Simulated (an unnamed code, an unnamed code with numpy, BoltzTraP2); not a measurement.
# KScS2 (invented, chalcopyrite type): deformation potentials from strained cells, part 2 of 2

Wanted: volume and shear deformation potentials of KScS2 (invented, chalcopyrite type), with elastic constants from the same runs. The cell was relaxed beforehand at this level; its volume lies 20.9 % under that of the starting entry.

unnamed code; DFT PBEsol, scalar-relativistic, plane waves, PAW.

So far. Step 5 (Strained cell: uniform, -0.5 %): The pressure is 0.45 GPa.

## 7. Strained cell: along x, -0.5 %

The opposite sign, so that central differences cancel the even orders.

The cell differs from the one that the last finished run ended in (a 6.805 → 6.786 Å, b 6.805 → 6.786 Å, c 6.805 → 6.786 Å, α 117.4 → 117.9°, γ 94.3 → 94.0°).

Input file input.yaml:

```yaml
crystal:
  lattice:
    - [-3.5010908054, 3.5186842265, 4.6277997489]
    - [3.5010908054, -3.5186842265, 4.6277997489]
    - [3.5010908054, 3.5186842265, -4.6277997489]
  atoms:
    - { symbol: K, position: [0.0, 0.0, 0.0] }
    - { symbol: K, position: [0.75, 0.25, 0.5] }
    - { symbol: Sc, position: [0.5, 0.5, 0.0] }
    - { symbol: Sc, position: [0.25, 0.75, 0.5] }
    - { symbol: S, position: [0.375, 0.7957837319, 0.9207837319] }
    - { symbol: S, position: [0.875, 0.4542162681, 0.0792162681] }
    - { symbol: S, position: [0.2042162681, 0.125, 0.5792162681] }
    - { symbol: S, position: [0.5457837319, 0.625, 0.4207837319] }
kpoints:
  mp_grid: { grid: [4, 4, 4] }
hamiltonian:
  xc: pbesol
scf:
  occupations: { method: gaussian, width: 0.01 }
  n_extra_bands: 9
output:
  forces: true
  stress: true
  eigenvalues: true
  eigenstates:
    kpoints:
      - [0.0, 0.0, 0.0]
      - [0.5, 0.0, 0.5]
      - [0.0, 0.5, 0.0]
      - [0.5, 0.0, 0.0]
      - [0.0, 0.5, 0.5]
      - [-0.395848335, 0.395848335, -0.395848335]
      - [-0.395848335, 0.395848335, 0.395848335]
  write_potential: true
  volumetric_format: npy
relax:
  adjacent_minimum: "off"
  f_tol: 0.002
  max_steps: 30
```

Command:

```bash
> dft run input.yaml --threads 4 --pin off --max-ram 9216MiB --backend cpu --events-out ev --progress --plain --runs-dir out
```

Numbers of over 12 decimals in the logs are rounded to 6 here.

The program printed:

```text
[...]
Crystal: 8 atoms, lattice volume = 228.044 Å³
Basis set: ecut = 420 eV, 4459 PW (Γ), exchange–correlation on 96×96×96 points (8 copies of the dense FFT grid, shifted against one another)
Bands: 41, of which v1, the nominal top of the filled ones, is band 32 counted from 1 (31 counted from 0)
Symmetry: 4 space group operations
[...]
atoms:
    - { symbol: K, position: [-0.000126973, -0.000126973, 0] }
    - { symbol: K, position: [0.750127, 0.250127, 0.500000] }
    - { symbol: Sc, position: [0.500180, 0.500180, 0] }
    - { symbol: Sc, position: [0.249820, 0.749820, 0.500000] }
    - { symbol: S, position: [0.375000, 0.796538, 0.921538] }
    - { symbol: S, position: [0.875, 0.453462, 0.078462] }
    - { symbol: S, position: [0.203439, 0.125000, 0.578439] }
    - { symbol: S, position: [0.546561, 0.625, 0.421561] }
[key lines of the parts left out:]
SCF converged after 5 iterations
Free energy (F): -10807.212724 eV
Fermi energy:    4.659645 eV
P = ⅓ Tr σ = 0.1768 GPa (1.768 kbar)
```

Wall time 11 s (4 threads of Arm Neoverse V2, shared host); peak memory 0.61 GiB.

Relaxation path:

| step | energy less that of the first step (eV) | largest force component (eV/Å) |
| --- | --- | --- |
| 1 | 0.0000 | 0.0387 |
| 2 | -0.0004 | 0.0079 |
| 3 | -0.0004 | 0.0008 |

The run keeps the 4 symmetry operations that it works with, so distortions that break them were not tested.

Final coordinates:

```cif
data_structure
_symmetry_space_group_name_H-M 'P 1'
_symmetry_Int_Tables_number 1
_cell_length_a 6.7864
_cell_length_b 6.7864
_cell_length_c 6.7864
_cell_angle_alpha 117.885
_cell_angle_beta 117.538
_cell_angle_gamma 94.012
_cell_volume 228.04
loop_
_atom_site_label
_atom_site_type_symbol
_atom_site_fract_x
_atom_site_fract_y
_atom_site_fract_z
_atom_site_occupancy
K1 K 0.99987 0.99987 0.00000 1
K2 K 0.75013 0.25013 0.50000 1
Sc3 Sc 0.50018 0.50018 0.00000 1
Sc4 Sc 0.24982 0.74982 0.50000 1
S5 S 0.37500 0.79654 0.92154 1
S6 S 0.87500 0.45346 0.07846 1
S7 S 0.20344 0.12500 0.57844 1
S8 S 0.54656 0.62500 0.42156 1
```

From the run's Fermi level; bands 1 to 32 are filled. Levels at the listed points:

| k1 | k2 | k3 | band 30 (eV) | band 31 (eV) | band 32 (eV) | band 33 (eV) | band 34 (eV) | band 35 (eV) |
| --- | --- | --- | --- | --- | --- | --- | --- | --- |
| 0 | 0 | 0 | -2.123 | -1.675 | -1.675 | 1.535 | 1.594 | 1.912 |
| 0.5 | 0 | 0.5 | -1.966 | -1.771 | -1.701 | 1.597 | 1.734 | 2.003 |
| 0 | 0.5 | 0 | -1.966 | -1.771 | -1.701 | 1.597 | 1.734 | 2.003 |
| 0.5 | 0 | 0 | -1.973 | -1.774 | -1.704 | 1.592 | 1.734 | 2.008 |
| 0 | 0.5 | 0.5 | -1.973 | -1.774 | -1.704 | 1.592 | 1.734 | 2.008 |
| -0.3958 | 0.3958 | -0.3958 | -1.954 | -1.684 | -1.532 | 1.737 | 1.88 | 1.931 |
| -0.3958 | 0.3958 | 0.3958 | -1.938 | -1.685 | -1.534 | 1.731 | 1.889 | 1.939 |

From the first step to the last the energy fell by 0.000 eV, and the largest move was 0.005 Å (S8 and 1 other atom alike).

## 8. Strained cell: along z, +0.5 %

A stretch along z gives the potentials and stresses for that axis.

The cell differs from the one that the last finished run ended in (a 6.786 → 6.811 Å, b 6.786 → 6.811 Å, c 6.786 → 6.811 Å, β 117.5 → 117.8°).

Edit input.yaml of step 7 so:

```diff
@@ -2,5 +2,5 @@
   lattice:
-    - [-3.5010908054, 3.5186842265, 4.6277997489]
-    - [3.5010908054, -3.5186842265, 4.6277997489]
-    - [3.5010908054, 3.5186842265, -4.6277997489]
+    - [-3.5186842265, 3.5186842265, 4.6509387477]
+    - [3.5186842265, -3.5186842265, 4.6509387477]
+    - [3.5186842265, 3.5186842265, -4.6509387477]
   atoms:
```

The program printed:

```text
[...]
Crystal: 8 atoms, lattice volume = 230.336 Å³
Basis set: ecut = 420 eV, 4523 PW (Γ), exchange–correlation on 96×96×96 points (8 copies of the dense FFT grid, shifted against one another)
Bands: 41, of which v1, the nominal top of the filled ones, is band 32 counted from 1 (31 counted from 0)
Symmetry: 8 space group operations
[...]
atoms:
    - { symbol: K, position: [0, 0, 0] }
    - { symbol: K, position: [0.75, 0.250000, 0.500000] }
    - { symbol: Sc, position: [0.5, 0.5, 0] }
    - { symbol: Sc, position: [0.250000, 0.75, 0.500000] }
    - { symbol: S, position: [0.375, 0.795206, 0.920206] }
    - { symbol: S, position: [0.875, 0.454794, 0.079794] }
    - { symbol: S, position: [0.204794, 0.125000, 0.579794] }
    - { symbol: S, position: [0.545206, 0.625, 0.420206] }
[key lines of the parts left out:]
SCF converged after 5 iterations
Free energy (F): -10807.213575 eV
Fermi energy:    4.573474 eV
P = ⅓ Tr σ = -0.0844 GPa (-0.844 kbar)
```

Wall time 8.6 s (4 threads); peak memory 0.61 GiB.

From the run's Fermi level; bands 1 to 32 are filled. Levels at the listed points:

| k1 | k2 | k3 | band 30 (eV) | band 31 (eV) | band 32 (eV) | band 33 (eV) | band 34 (eV) | band 35 (eV) |
| --- | --- | --- | --- | --- | --- | --- | --- | --- |
| 0 | 0 | 0 | -2.105 | -1.658 | -1.658 | 1.535 | 1.6 | 1.91 |
| 0.5 | 0 | 0.5 | -1.957 | -1.763 | -1.694 | 1.603 | 1.736 | 2.009 |
| 0 | 0.5 | 0 | -1.957 | -1.763 | -1.694 | 1.603 | 1.736 | 2.009 |
| 0.5 | 0 | 0 | -1.957 | -1.763 | -1.694 | 1.603 | 1.736 | 2.009 |
| 0 | 0.5 | 0.5 | -1.957 | -1.763 | -1.694 | 1.603 | 1.736 | 2.009 |
| -0.3958 | 0.3958 | -0.3958 | -1.934 | -1.678 | -1.53 | 1.738 | 1.893 | 1.936 |
| -0.3958 | 0.3958 | 0.3958 | -1.934 | -1.678 | -1.53 | 1.738 | 1.893 | 1.936 |

## 9. Strained cell: along z, -0.5 %

The same strain reversed: the difference of the two runs gives the linear term.

The cell differs from the one that the last finished run ended in (a 6.811 → 6.780 Å, b 6.811 → 6.780 Å, c 6.811 → 6.780 Å, α 117.8 → 117.5°, β 117.8 → 117.5°, γ 93.9 → 94.4°).

Edit input.yaml of step 8 so:

```diff
@@ -2,5 +2,5 @@
   lattice:
-    - [-3.5186842265, 3.5186842265, 4.6509387477]
-    - [3.5186842265, -3.5186842265, 4.6509387477]
-    - [3.5186842265, 3.5186842265, -4.6509387477]
+    - [-3.5186842265, 3.5186842265, 4.6046607502]
+    - [3.5186842265, -3.5186842265, 4.6046607502]
+    - [3.5186842265, 3.5186842265, -4.6046607502]
   atoms:
```

The program printed:

```text
[...]
Crystal: 8 atoms, lattice volume = 228.044 Å³
Basis set: ecut = 420 eV, 4467 PW (Γ), exchange–correlation on 96×96×96 points (8 copies of the dense FFT grid, shifted against one another)
Bands: 41, of which v1, the nominal top of the filled ones, is band 32 counted from 1 (31 counted from 0)
Symmetry: 8 space group operations
[...]
atoms:
    - { symbol: K, position: [0, 0, 0] }
    - { symbol: K, position: [0.75, 0.25, 0.500000] }
    - { symbol: Sc, position: [0.500000, 0.500000, 0] }
    - { symbol: Sc, position: [0.25, 0.75, 0.500000] }
    - { symbol: S, position: [0.375000, 0.796322, 0.921322] }
    - { symbol: S, position: [0.875000, 0.453678, 0.078678] }
    - { symbol: S, position: [0.203678, 0.125000, 0.578678] }
    - { symbol: S, position: [0.546322, 0.625000, 0.421322] }
[key lines of the parts left out:]
SCF converged after 5 iterations
Free energy (F): -10807.213477 eV
Fermi energy:    4.655616 eV
P = ⅓ Tr σ = 0.0924 GPa (0.924 kbar)
```

Wall time 8.5 s (4 threads); peak memory 0.61 GiB; 32 s of CPU time.

From the run's Fermi level; bands 1 to 32 are filled. Levels at the listed points:

| k1 | k2 | k3 | band 30 (eV) | band 31 (eV) | band 32 (eV) | band 33 (eV) | band 34 (eV) | band 35 (eV) |
| --- | --- | --- | --- | --- | --- | --- | --- | --- |
| 0 | 0 | 0 | -2.111 | -1.67 | -1.67 | 1.526 | 1.603 | 1.921 |
| 0.5 | 0 | 0.5 | -1.96 | -1.761 | -1.692 | 1.596 | 1.737 | 2.006 |
| 0 | 0.5 | 0 | -1.96 | -1.761 | -1.692 | 1.596 | 1.737 | 2.006 |
| 0.5 | 0 | 0 | -1.96 | -1.761 | -1.692 | 1.596 | 1.737 | 2.006 |
| 0 | 0.5 | 0.5 | -1.96 | -1.761 | -1.692 | 1.596 | 1.737 | 2.006 |
| -0.3958 | 0.3958 | -0.3958 | -1.94 | -1.672 | -1.519 | 1.738 | 1.891 | 1.935 |
| -0.3958 | 0.3958 | 0.3958 | -1.94 | -1.672 | -1.519 | 1.738 | 1.891 | 1.935 |

## 10. Deformation potentials

Levels of different cells share no zero. Differences between bands need none; single edges are taken against the potential at the nuclei and a deep semicore band.

This step: DFT PBEsol, scalar-relativistic, plane waves, PAW (unnamed code with numpy post-processing).

This step gave:

| Item | Value |
| --- | --- |
| modulus for uniform scaling (Voigt) | 28.7 GPa |
| conduction volume potential | 0.255 eV, from the deepest semicore band |
| valence volume potential | 1.38 eV, from the deepest semicore band |
| longitudinal constants | 59.5, 59.5, 15.7 GPa, along x, y and z of the run's Cartesian frame, ions relaxed |
| bulk modulus | 15.2 GPa |
| volume deformation potential of the gap | -1.125 eV, dE_gap/dlnV |

Central differences at +-0.005; hydro per unit volume strain; mean over a degenerate set; potential at the nuclei: smooth potential under a Gaussian of 0.2 Å, mean over atoms; neither reference gives absolute potentials; axial rows are left out, since a level close to the edge can cross it under strain. Deformation, by row:

| strain | band | point | kx (Å⁻¹) | ky (Å⁻¹) | kz (Å⁻¹) | dE/d(strain), from the electrostatic potential at the nuclei (eV) | the same from the deepest semicore band (eV) | lowest branch less the mean (eV) | highest branch less the mean (eV) |
| --- | --- | --- | --- | --- | --- | --- | --- | --- | --- |
| hydro | conduction | Γ | 0 | 0 | 0 | 0.285 | 0.255 | - | - |
| hydro | conduction | N | 0.446 | 0 | -0.339 | 1.56 | 1.529 | - | - |
| hydro | valence | S_0 | 0 | 0.186 | -0.679 | 1.41 | 1.38 | - | - |

One per cent more volume, by uniform scaling, moves the gap of 3.05 eV by -11 meV.

## 11. Summary of results

| Property | Result |
| --- | --- |
| modulus for uniform scaling (Voigt) | 28.7 GPa |
| conduction volume potential | 0.255 eV, from the deepest semicore band |
| valence volume potential | 1.38 eV, from the deepest semicore band |
| longitudinal constants | 59.5, 59.5, 15.7 GPa, along x, y and z of the run's Cartesian frame, ions relaxed |
| bulk modulus | 15.2 GPa |
| volume deformation potential of the gap | -1.125 eV, dE_gap/dlnV |

In words: The gap changes by -1.12 eV per unit of uniform volume strain; no pressure coefficient is given, since the simple scheme used here fails for monoclinic and triclinic cells, for very soft cells and where levels near the edge can cross. Uniform shrinking of the cell opens the gap. Differences between bands need no reference. Shifts of a single edge depend on the reference, and neither one used here is absolute. The structure was built on a prototype and is not known to exist; its stability against other structures was not tested.

[Launcher and loader lines and one remark on files are left out of these logs.]

[Logs are printed without paths, hosts, clocks, repeated set-up lines and the standing remarks that a program may print on its own settings, such as how far it seeks lower states.]

[Hosts, paths, dates, database ids (printed as entryN), source tags and the programs' standing remarks are cut or masked in the printed files.]
